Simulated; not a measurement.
In doubt: masses and optical values from hybrid runs of this build are listed as unsure, which bears on the screening that GW takes from such a start.

Rows from a G0W0 calculation on CH/CF (heterobilayer) (G0W0 on HSE06, plane waves, PAW; PAW set soft_1; 6×6×1 mesh, 97 empty bands, screening to 33 eV, PAW set soft_1 files), in eV. Spin-orbit coupling is left out.

| row | k | band | start | Σx | Σc at the solution | Vxc |
| --- | --- | --- | --- | --- | --- | --- |
| A | Γ | v1 | -5.481 | -20.459 | 2.550 | -18.035 |
| B | Γ | c1 | -3.984 | -10.933 | -3.067 | -15.926 |
| C | Γ | c2 | -0.606 | -1.599 | -1.306 | -3.500 |

Work out each quasiparticle level and how far it moved.

The quasiparticle equation reads E = start + Σx + Σc(E) − Vxc.

| row | E (eV) | shift (eV) |
| --- | --- | --- |
| A | -5.355 | +0.126 |
| B | -2.058 | +1.925 |
| C | -0.011 | +0.595 |

Limits: not at the basis limit; coarse mesh for a sheet.

The run (G0W0, HSE06, HC2F, 8 atoms, k-mesh 6×6×1, cutoff 420 eV, 97 empty bands, screening cutoff 33 eV, contour deformation) took 54 s on 8 threads of Arm Neoverse V1, shared host.

[Runs of the session that timed out or met a known fault of the program may be left out.]

[Cells called generated may have been cut or substituted from an entry of the Crystallography Open Database or the Materials Project.]

[Hosts, paths, dates, database ids (printed as entryN), source tags and the programs' standing remarks are cut or masked in the printed files.]
